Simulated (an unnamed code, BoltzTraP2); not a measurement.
# Carriers in Rb3SF (invented, antiperovskite type)

How do electrons and holes move in Rb3SF (invented, antiperovskite type)? Find the band edges, their curvature and the transport coefficients against doping.

Program: the unnamed code. Level of theory: DFT PBE, scalar-relativistic, plane waves, PAW. Results are calculated unless marked as measured.

## 1. The structure

Symmetry: Pm-3m, No. 221, cubic system. The conventional cell has a = 6.720 Å, b = 6.720 Å, c = 6.720 Å, α = 90.00°, β = 90.00°, γ = 90.00°. F has 12 Rb at 4.75 Å nearest. S has 6 Rb at 3.36 Å nearest. Rb has 2 S at 3.36 Å nearest. Farther neighbours and most contacts between anions are not listed.

Coordinates:

```cif
data_structure
_symmetry_space_group_name_H-M 'P 1'
_symmetry_Int_Tables_number 1
_cell_length_a 6.7200
_cell_length_b 6.7200
_cell_length_c 6.7200
_cell_angle_alpha 90.000
_cell_angle_beta 90.000
_cell_angle_gamma 90.000
_cell_volume 303.46
loop_
_atom_site_label
_atom_site_type_symbol
_atom_site_fract_x
_atom_site_fract_y
_atom_site_fract_z
_atom_site_occupancy
F1 F 0.00000 0.00000 0.00000 1
S2 S 0.50000 0.50000 0.50000 1
Rb3 Rb 0.50000 0.50000 0.00000 1
Rb4 Rb 0.50000 0.00000 0.50000 1
Rb5 Rb 0.00000 0.50000 0.50000 1
```

## 2. A first look on a coarse mesh

A cheap first run: it tells metal from semiconductor and sets the mesh and the occupations of what follows.

Input file input.yaml:

```yaml
crystal:
  lattice:
    - [6.72, 0.0, 0.0]
    - [0.0, 6.72, 0.0]
    - [0.0, 0.0, 6.72]
  atoms:
    - { symbol: F, position: [0.0, 0.0, 0.0] }
    - { symbol: S, position: [0.5, 0.5, 0.5] }
    - { symbol: Rb, position: [0.5, 0.5, 0.0] }
    - { symbol: Rb, position: [0.5, 0.0, 0.5] }
    - { symbol: Rb, position: [0.0, 0.5, 0.5] }
kpoints:
  mp_grid: { grid: [4, 4, 4] }
hamiltonian:
  xc: pbe
scf:
  occupations: { method: gaussian, width: 0.1 }
output:
  forces: true
  stress: true
  eigenvalues: true
```

Launch:

```bash
$ dft run input.yaml --threads 4 --pin off --max-ram 9216MiB --backend cpu --events-out ev --progress --plain --runs-dir out
```

Numbers of over 12 decimals in the logs are rounded to 6 here.

The log of the run:

```text
Engine: dft, aarch64-unknown-linux-gnu
Pseudopotentials: kind: paw
Pseudopotential: F, paw, valence charge 7, recommended cutoff 420 eV (normal), F.paw
Pseudopotential: S, paw, valence charge 6, recommended cutoff 420 eV (normal), S.paw
Pseudopotential: Rb, paw, valence charge 9, recommended cutoff 420 eV (normal), Rb.paw
Functional definition: PBE
  parameter kappa = 0.804
  parameter beta = 0.066725
  exchange = pbe_x(kappa = kappa, mu = beta*pi^2/3)
  correlation = pbe_c(beta = beta)
Crystal: 5 atoms, lattice volume = 303.464 Å³
Basis set: ecut = 420 eV, 6031 PW (Γ), exchange–correlation on 90×90×90 points (8 copies of the dense FFT grid, shifted against one another)
Bands: 25, of which v1, the nominal top of the filled ones, is band 20 counted from 1 (19 counted from 0)
Symmetry: 48 space group operations
Space group: Pm-3m (ITA 221), of the structure as read, at distance tolerance 6.7e-5 Å
k-points: 10 of 64
Non-local potential: F, projectors of the file, l = 0: 2, l = 1: 2, l = 2: 1
Non-local potential: S, projectors of the file, l = 0: 2, l = 1: 2, l = 2: 2
Non-local potential: Rb, projectors of the file, l = 0: 3, l = 1: 2, l = 2: 2
PAW form: soft (Blöchl's): semilocal exchange-correlation on the pseudo side does not see the compensation charge
PAW one-centre angular grid: F, 110 points (default); XC on 64 Gauss nodes
PAW one-centre angular grid: S, 110 points (default); XC on 64 Gauss nodes
PAW one-centre angular grid: Rb, 110 points (default); XC on 64 Gauss nodes
Initial density: superposition of atomic densities (neutral atoms: chi_scale 0, normalization atom), corrected by the library's trained network
Initial wavefunctions: pseudopotential atomic-orbital guess
Functional: x = pbe(κ = 0.804, μ = 0.219515), c = pbe(β = 0.066725)
SCF iter   1: F=—  HF=-11515.813473 eV  |F-HF|=—  |Δ(HF+E_count)|=         —  Δρ=3.92e-3  dr2=7.25e-2  ethr=1.77e-3  ⟨swp⟩=8.1  Hψ=1254  notcnv=0
preconditioner: auto → Resta (q_TF=auto, 1.946 Å⁻¹)  ε∞=2.3  [insulator: Δε(μ)=1.555 eV  Ē_g=10.755 eV  σ=0.100 eV  W_gap=1.00  n_scr=32 (ndim 8)  ℏωp=12.1 eV  f_vac=0.388  D(μ)=0.00/eV (n_scr^D=0)  ε∞_Penn≈2.3]
SCF iter   2: F=—  HF=-11515.804495 eV  |F-HF|=—  |Δ(HF+E_count)|=   8.98e-3  Δρ=4.11e-3  dr2=2.99e-2  ethr=1.81e-4  ⟨swp⟩=2.0  Hψ=527  notcnv=0  defer=4
SCF iter   3: F=—  HF=-11515.798304 eV  |F-HF|=—  |Δ(HF+E_count)|=   6.19e-3  Δρ=4.97e-4  dr2=1.73e-3  ethr=7.46e-5  ⟨swp⟩=2.0  Hψ=400  notcnv=0  defer=4
SCF iter   4: F=—  HF=-11515.798080 eV  |F-HF|=—  |Δ(HF+E_count)|=   2.24e-4  Δρ=1.76e-4  dr2=2.42e-4  ethr=4.31e-6  ⟨swp⟩=2.0  Hψ=268  notcnv=0  defer=4
SCF iter   5: F=—  HF=-11515.798076 eV  |F-HF|=—  |Δ(HF+E_count)|=   4.39e-6  Δρ=5.14e-5  dr2=1.22e-5  ethr=6.06e-7  ⟨swp⟩=2.1  Hψ=312  notcnv=0  defer=4
SCF iter   6: F=—  HF=-11515.798222 eV  |F-HF|=—  |Δ(HF+E_count)|=   1.47e-4  Δρ=1.67e-5  dr2=1.02e-6  ethr=3.04e-8  ⟨swp⟩=3.0  Hψ=408  notcnv=0  defer=7
SCF iter   7: F=-11515.798223 eV  HF=-11515.798223 eV  |F-HF|=5.99e-8  |Δ(HF+E_count)|=   2.93e-7  Δρ=4.90e-6  dr2=8.80e-8  ethr=2.50e-10  ⟨swp⟩=8.6  Hψ=1501  notcnv=0
SCF 1 converged in 7 iterations: F = -11515.798223 eV  dr2 = 8.80e-8
  greatest PAW one-centre occupation: 0.973 electrons in one spin orbital (limit 2), on the Rb atom at site 2 (counted from 0), in its partial waves of l = 0
SCF converged after 7 iterations
Free energy (F): -11515.798223 eV
Harris-Foulkes:  -11515.798223 eV  (|F-HF|=5.99e-8)
Internal energy: -11515.798223 eV  (E = F + TS)
E sigma→0 (E₀):  -11515.798223 eV
Fermi energy:    0.969621 eV
--- Per-component energies (eV) ---
  E_band       = -414.790803
  E_kinetic    = 886.227827
  E_local      = -3175.637986  (includes V_loc(G=0)·N_el)
  E_nonlocal   = 620.243719
  E_hartree    = 1017.629340
  E_xc         = -568.662197
  E_vxc        = -600.170465  (∫ρ·V_xc dr)
  E_paw        = -8653.809024  (= ΣΔE_a)
  E_vpaw       = -180.720014  (= ΣTr[D̂ρ^β])
  E_aug_tail   = 0.002033  (compensation charges beyond the density's cutoff)
  E_ewald      = -1641.791934
  E_smearing   = -0.000000  (= −TS)
  E_closure    = -0.000000  (closes the sum)
  Σ components = -11515.798223   (vs F -11515.798223, Δ=0.00e0)
--- Forces (eV/Å), atoms counted from 1 ---
  atom   1  F     -0.00000000     0.00000000    -0.00000000
  atom   2  S      0.00000000     0.00000000     0.00000000
  atom   3  Rb     0.00000000     0.00000000     0.00000000
  atom   4  Rb     0.00000000     0.00000000     0.00000000
  atom   5  Rb     0.00000000     0.00000000    -0.00000000
  max |Σ_I F_I| component: 4.86e-30 eV/Å
--- Stress (GPa, compression-positive) ---
       -1.370785       0.000000       0.000000
        0.000000      -1.370785       0.000000
       -0.000000       0.000000      -1.370785
  P = ⅓ Tr σ = -1.3708 GPa (-13.708 kbar)
--- Band table (eV; the first three rows and the last of 10) ---
  k-point 0: bands = [... 16 lower, -0.2241, 0.2287, 0.2287, 0.2287, 1.7025, 3.9156, 3.9156, 4.6071, ... 1 higher]
  k-point 1: bands = [... 16 lower, -0.2231, -0.0669, 0.2043, 0.2043, 2.0457, 3.6709, 4.2026, 4.6868, ... 1 higher]
  k-point 2: bands = [... 16 lower, -0.2220, -0.2220, 0.1803, 0.1803, 2.6809, 2.9939, 4.7561, 4.7561, ... 1 higher]
  k-point 9: bands = [... 16 lower, -0.3856, -0.2353, -0.2353, -0.2353, 4.1521, 4.3152, 4.3152, 4.3152, ... 1 higher]
```

Wall time 1.5 s (4 threads of Arm Neoverse V2, shared host); peak memory 0.55 GiB.

This step gave:

| Quantity | Value |
| --- | --- |
| free energy | -11515.7982 eV |
| pressure | -1.371 GPa |
| energy per atom | -2303.1596 eV |
| volume per atom | 60.69 Å³ |
| VBM k | 0, 0, 0 |
| CBM k | 0, 0, 0 |
| gap on the ground-state mesh | 1.474 eV |
| direct gap on the ground-state mesh | 1.474 eV |

The cell starts stretched (-1.4 GPa), and the mesh shows a gap of 1.47 eV.

## 3. Relaxation, k-mesh 4×4×4

Gaps and masses hang on the geometry, which is therefore relaxed at this level first.

Edit input.yaml of step 2 so:

```diff
@@ -16,3 +16,3 @@
 scf:
-  occupations: { method: gaussian, width: 0.1 }
+  occupations: { method: gaussian, width: 0.02 }
 output:
@@ -21 +21,6 @@
   eigenvalues: true
+relax:
+  adjacent_minimum: "off"
+  f_tol: 0.005
+  max_steps: 80
+  cell: { stress_tol: 0.05 }
```

The log of the run:

```text
[...]
Crystal: 5 atoms, lattice volume = 303.464 Å³
Basis set: ecut = 420 eV, 6031 PW (Γ), exchange–correlation on 90×90×90 points (8 copies of the dense FFT grid, shifted against one another)
Bands: 25, of which v1, the nominal top of the filled ones, is band 20 counted from 1 (19 counted from 0)
Symmetry: 48 space group operations
[...]
k-points: 10 of 64
[...]
SCF iter   1: F=—  HF=-11515.813443 eV  |F-HF|=—  |Δ(HF+E_count)|=         —  Δρ=3.92e-3  dr2=7.25e-2  ethr=1.77e-3  ⟨swp⟩=9.0  Hψ=1306  notcnv=0
[...]
SCF iter   7: F=-11515.798223 eV  HF=-11515.798223 eV  |F-HF|=5.89e-8  |Δ(HF+E_count)|=   2.81e-7  Δρ=4.88e-6  dr2=8.64e-8  ethr=2.50e-10  ⟨swp⟩=8.8  Hψ=1444  notcnv=0
SCF 1 converged in 7 iterations: F = -11515.798223 eV  dr2 = 8.64e-8
[...]
relax step   1: F+E_penalty+E_count = -11515.79822263 eV  Δ(F+E_penalty+E_count) = +0.000e0 eV  max|allowed force component| = 1.499e-29 eV/Å  Δτ_max = 0.0000 Å  P = -1.371 GPa  Ω = 303.464 Å³  (7 SCF iters, dr2 threshold 1.00e-7 eV, accepted)
Crystal: 5 atoms, lattice volume = 287.557 Å³
Basis set: ecut = 420 eV, 5575 PW (Γ), exchange–correlation on 90×90×90 points (8 copies of the dense FFT grid, shifted against one another)
[...]
iter 1 solved again at ethr=3.82e-4 eV; its pass at ethr=3.10e-3 eV (dr2=1.53e-1 eV) is discarded
[...]
SCF iter   7: F=-11515.926612 eV  HF=-11515.926612 eV  |F-HF|=1.02e-7  |Δ(HF+E_count)|=   1.14e-6  Δρ=6.77e-6  dr2=1.34e-7  ethr=1.25e-9  ⟨swp⟩=9.3  Hψ=1492  notcnv=0
SCF 2 converged in 7 iterations: F = -11515.926612 eV  dr2 = 1.34e-7
relax step   2: F+E_penalty+E_count = -11515.92661247 eV  Δ(F+E_penalty+E_count) = -1.284e-1 eV  max|allowed force component| = 3.464e-30 eV/Å  Δτ_max = 0.0000 Å  P = -1.115 GPa  Ω = 287.557 Å³  energy of the carried Pulay correction = +4.338e-3 eV  (7 SCF iters, dr2 threshold 5.00e-7 eV, accepted)
Crystal: 5 atoms, lattice volume = 246.830 Å³
Basis set: ecut = 420 eV, 4801 PW (Γ), exchange–correlation on 90×90×90 points (8 copies of the dense FFT grid, shifted against one another)
SCF iter   1: F=—  HF=-11516.387601 eV  |F-HF|=—  |Δ(HF+E_count)|=         —  Δρ=2.13e-2  dr2=1.51e0  ethr=3.10e-3  ⟨swp⟩=7.8  Hψ=1210  notcnv=0
[...]
SCF iter   9: F=-11516.093793 eV  HF=-11516.093793 eV  |F-HF|=2.51e-8  |Δ(HF+E_count)|=   7.57e-8  Δρ=3.30e-6  dr2=4.83e-8  ethr=1.25e-9  ⟨swp⟩=5.6  Hψ=943  notcnv=0
SCF 3 converged in 9 iterations: F = -11516.093793 eV  dr2 = 4.83e-8
[...]
relax step   3: F+E_penalty+E_count = -11516.09379279 eV  Δ(F+E_penalty+E_count) = -1.672e-1 eV  max|allowed force component| = 5.722e-29 eV/Å  Δτ_max = 0.0000 Å  P = +0.060 GPa  Ω = 246.830 Å³  energy of the carried Pulay correction = +1.659e-2 eV  (9 SCF iters, dr2 threshold 5.00e-7 eV, accepted)
[...]
relax step   4: F+E_penalty+E_count = -11516.09345954 eV  Δ(F+E_penalty+E_count) = +3.332e-4 eV  max|allowed force component| = 3.379e-30 eV/Å  Δτ_max = 0.0000 Å  P = -0.016 GPa  Ω = 248.617 Å³  energy of the carried Pulay correction = +1.602e-2 eV  (7 SCF iters, dr2 threshold 8.90e-9 eV, accepted)
[...]
relax step   5: F+E_penalty+E_count = -11516.08863622 eV  Δ(F+E_penalty+E_count) = +4.823e-3 eV  max|allowed force component| = 2.853e-30 eV/Å  Δτ_max = 0.0000 Å  P = -0.067 GPa  Ω = 248.617 Å³  stress off target by 6.66e-2 GPa  SCF on the basis re-selected at this cell (its energy is not comparable with the rows above)  (7 SCF iters)
[...]
relax step   6: F+E_penalty+E_count = -11516.08945187 eV  Δ(F+E_penalty+E_count) = -8.157e-4 eV  max|allowed force component| = 2.293e-29 eV/Å  Δτ_max = 0.0000 Å  P = +0.003 GPa  Ω = 247.031 Å³  energy of the carried Pulay correction = +4.983e-4 eV  (7 SCF iters, dr2 threshold 1.11e-8 eV, accepted)
[...]
SCF iter   6: F=-11516.088953 eV  HF=-11516.088953 eV  |F-HF|=5.46e-12  |Δ(HF+E_count)|=  2.02e-10  Δρ=8.07e-8  dr2=1.37e-11  ethr=1.00e-12  ⟨swp⟩=4.0  Hψ=1145  notcnv=0
SCF 7 converged in 6 iterations: F = -11516.088953 eV  dr2 = 1.37e-11
relax step   7: F+E_penalty+E_count = -11516.08895304 eV  Δ(F+E_penalty+E_count) = +4.988e-4 eV  max|allowed force component| = 3.176e-29 eV/Å  Δτ_max = 0.0000 Å  P = -0.000 GPa  Ω = 247.031 Å³  stress off target by 3.88e-4 GPa  SCF on the basis re-selected at this cell (its energy is not comparable with the rows above)  (6 SCF iters)
[...]
SCF converged after 6 iterations
Free energy (F): -11516.088953 eV
[...]
Internal energy: -11516.088953 eV  (E = F + TS)
E sigma→0 (E₀):  -11516.088953 eV
Fermi energy:    1.945169 eV
[...]
--- Stress (GPa, compression-positive) ---
       -0.000388      -0.000000       0.000000
       -0.000000      -0.000388       0.000000
        0.000000       0.000000      -0.000388
  P = ⅓ Tr σ = -0.0004 GPa (-0.004 kbar)
--- Band table (eV; the first three rows and the last of 10) ---
  k-point 0: bands = [... 16 lower, 0.2897, 1.2100, 1.2100, 1.2100, 2.6800, 4.9873, 4.9873, 5.5174, ... 1 higher]
  k-point 1: bands = [... 16 lower, 0.2881, 0.7641, 1.1690, 1.1690, 3.0814, 4.8084, 5.3227, 5.6212, ... 1 higher]
  k-point 2: bands = [... 16 lower, 0.2866, 0.3890, 1.1298, 1.1298, 3.8727, 4.0656, 5.7501, 5.8762, ... 1 higher]
  k-point 9: bands = [... 16 lower, 0.2560, 0.2721, 0.2721, 0.2721, 5.0803, 5.6536, 5.6536, 5.6536, ... 1 higher]
--- Relaxed structure (5 steps of the walk, 5 accepted, 2 SCFs on fresh bases) ---
  F+E_penalty+E_count = -11516.08895304 eV   max|allowed force component| = 3.176e-29 eV/Å   (the final SCF, on the basis selected at the relaxed cell)
  cell:  # Å, volume = 247.0305 Å³
    - [6.274564, 0, 0]
    - [0, 6.274564, 0]
    - [0, 0, 6.274564]
  atoms:
    - { symbol: F, position: [0, 0, 0] }
    - { symbol: S, position: [0.500000, 0.500000, 0.500000] }
    - { symbol: Rb, position: [0.500000, 0.500000, 0] }
    - { symbol: Rb, position: [0.500000, 0, 0.500000] }
    - { symbol: Rb, position: [0, 0.500000, 0.500000] }
```

Elapsed: 7.8 s, on 4 threads; peak memory 0.58 GiB.

Relaxation path:

```tsv
step	energy less that of the first step (eV)	largest force component (eV/Å)	pressure (GPa)	volume (Å³)
1	0.0000	0.0000	-1.37	303.46
2	-0.1284	0.0000	-1.12	287.56
3	-0.2956	0.0000	0.06	246.83
4	-0.2952	0.0000	-0.02	248.62
5*	-0.2904	0.0000	-0.07	248.62
6	-0.2912	0.0000	0.00	247.03
7*	-0.2907	0.0000	0.00	247.03
```

Relaxation steps marked * repeat the geometry before them on a plane-wave basis chosen anew for their cell, so energy and pressure can jump there.

Forces are held to the 48 operations that the run works with; a distortion that breaks them can't arise in this run.

```tsv
conventional cell, symmetrised	before	after	change
a (Å)	6.720	6.275	-6.6 %
b (Å)	6.720	6.275	-6.6 %
c (Å)	6.720	6.275	-6.6 %
volume (Å³/atom)	60.69	49.41	-18.6 %
```

The relaxed structure:

```xyz
5
Lattice="6.2746 0.0000 0.0000 0.0000 6.2746 0.0000 0.0000 0.0000 6.2746" Properties=species:S:1:pos:R:3 pbc="T T T"
F     0.0000    0.0000    0.0000
S     3.1373    3.1373    3.1373
Rb    3.1373    3.1373    0.0000
Rb    3.1373    0.0000    3.1373
Rb    0.0000    3.1373    3.1373
```

This step gave:

| Quantity | Value |
| --- | --- |
| free energy | -11516.0890 eV |
| pressure | -3.88e-4 GPa |
| energy per atom | -2303.2178 eV |
| volume per atom | 49.41 Å³ |
| gap on the ground-state mesh | 1.470 eV |
| direct gap on the ground-state mesh | 1.470 eV |

The relaxation ends with a pressure of 0.00 GPa.

## 4. Relaxing the structure, k-mesh 6×6×6

This relaxation starts from the cell in which the run before ended, with a plane-wave basis chosen for that cell.

input.yaml, the sections that differ from step 3:

```yaml
crystal:
  lattice:
    - [6.2745637537, 0.0, 0.0]
    - [0.0, 6.2745637537, 0.0]
    - [0.0, 0.0, 6.2745637537]
  atoms:
    - { symbol: F, position: [0.0, 0.0, 0.0] }
    - { symbol: S, position: [0.5, 0.5, 0.5] }
    - { symbol: Rb, position: [0.5, 0.5, 0.0] }
    - { symbol: Rb, position: [0.5, 0.0, 0.5] }
    - { symbol: Rb, position: [0.0, 0.5, 0.5] }
kpoints:
  mp_grid: { grid: [6, 6, 6] }
output:
  forces: true
  stress: true
  eigenvalues: true
  write_density: true
  write_potential: true
  elf: true
  volumetric_format: npy
# hamiltonian, scf, relax: as in step 3
```

The log of the run:

```text
[...]
Crystal: 5 atoms, lattice volume = 247.031 Å³
Basis set: ecut = 420 eV, 4801 PW (Γ), exchange–correlation on 90×90×90 points (8 copies of the dense FFT grid, shifted against one another)
Bands: 25, of which v1, the nominal top of the filled ones, is band 20 counted from 1 (19 counted from 0)
Symmetry: 48 space group operations
[...]
k-points: 20 of 216
[...]
cell:  # Å, volume = 247.0305 Å³
    - [6.2745637537, 0.0, 0.0]
    - [0.0, 6.2745637537, 0.0]
    - [0.0, 0.0, 6.2745637537]
  atoms:
    - { symbol: F, position: [0.0, 0.0, 0.0] }
    - { symbol: S, position: [0.500000, 0.500000, 0.500000] }
    - { symbol: Rb, position: [0.500000, 0.500000, 0.0] }
    - { symbol: Rb, position: [0.500000, 0.0, 0.500000] }
    - { symbol: Rb, position: [0.0, 0.500000, 0.500000] }
[key lines of the parts left out:]
SCF converged after 6 iterations
Free energy (F): -11516.089906 eV
Fermi energy:    1.944217 eV
P = ⅓ Tr σ = -0.0027 GPa (-0.027 kbar)
```

Wall time 3.9 s (4 threads); peak memory 0.56 GiB; 15 s of CPU time.

Little changed from the start: no atom moved by 0.005 Å and no cell edge by 0.1 %.

Numbers from this step:

```yaml
free_energy: -11516.0899 eV
pressure: -0.002716 GPa
energy_per_atom: -2303.2180 eV
gap_on_the_ground_state_mesh: 1.472 eV
direct_gap_on_the_ground_state_mesh: 1.472 eV
```

The value for the gap on the ground-state mesh stays at 1.47 eV, as in step 3 (changed since: k-mesh 6×6×6).

[end of part 1 of 3]

[Launcher and loader lines and one remark on files are left out of these logs.]

[Logs are printed without paths, hosts, clocks, repeated set-up lines and the standing remarks that a program may print on its own settings, such as how far it seeks lower states.]

[Hosts, paths, dates, database ids (printed as entryN), source tags and the programs' standing remarks are cut or masked in the printed files.]
